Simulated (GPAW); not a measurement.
## BN in line between two Mo chains: current against bias, fitted and tested on a withheld row

System: BN in line between two Mo chains, 16 Mo, 1 B and 1 N in the cell. Cell as run: a = 9.000, b = 9.000, c = 38.625 Å, angles 90.0, 90.0, 90.0°, 18 atoms. From the study “Geometry or basis: what sets the conductance of BN in line between two Mo chains”.

Method: GPAW LCAO, PAW setups; relaxation of the junction within the symmetry of its start, lead ends held; GPAW LCAO, PAW setups; Landauer transmission from Green's functions with principal layers (ASE), zero bias (GPAW 26.7.0). Settings shared by all rows: DZP basis, PBE, grid spacing 0.18 Å, smearing width 0.1 eV, energies (-2, 2, 0.025) eV, broadening 0.0001 eV, 1×1×2 SCF mesh, 10 k-points along the leads, period 11.25 Å, temperature 300 K. The leads kept an estimated spacing and the cell its length, so the junction may be under some tension or compression. The geometry comes from the orbital basis, which tends to overbind, and kept the symmetry of the start, so a structure of lower symmetry may lie lower. The run had no spin polarisation, so a magnetic state, which chains and small molecules with open shells often have, wasn't tested. The currents use the zero-bias T(E) throughout, which holds only while the bias is small against the distance to the nearest feature.

Current through one cell, from the zero-bias transmission. not self-consistent under bias; the bias window is split evenly.

Computed values, one withheld:

```
bias (V)  current (μA)
     0.1          2.40
     0.2          4.80
     0.5         12.01
       1         24.10
     1.5             ?
       2         49.64
```

**Question.** Fit the rows given and predict the current at bias = 1.5 V.

**Law.** With a transmission fixed at zero bias and a window split evenly, the current is odd in the bias: the first term is the conductance and the next ones follow the change of the transmission across the window. In symbols, I = c1 V + c3 V³ + c5 V⁵, with current in μA.

**Fit.** Least squares on 5 rows gives c1 = 24.001, c3 = 0.063871 and c5 = 0.035222.

```
bias (V)  computed     fit  computed − fit
     0.1      2.40   2.400           0.000
     0.2      4.80   4.801          -0.001
     0.5     12.01  12.010           0.000
       1     24.10  24.100           0.000
       2     49.64  49.640           0.000
```

In this fit the linear term is a conductance of 0.31 G₀ (G₀ = 77.48 μS).

**Prediction.** At bias = 1.5 V the law predicts 36.485 μA. The computed value is 36.51 μA, 0.025 above the prediction (0.1 % of it). The row lies between fitted rows, so this is an interpolation.

The run (GPAW, transmission, PBE, LCAO, BMo16N, 18 atoms, k-mesh 1×1×2, basis dzp, transverse mesh 1×1) took 8.1 min on 1 thread of Arm Neoverse V1, shared host.

[Logs are printed without paths, hosts, clocks, repeated set-up lines and the standing remarks that a program may print on its own settings, such as how far it seeks lower states.]

[Hosts, paths, dates, database ids (printed as entryN), source tags and the programs' standing remarks are cut or masked in the printed files.]
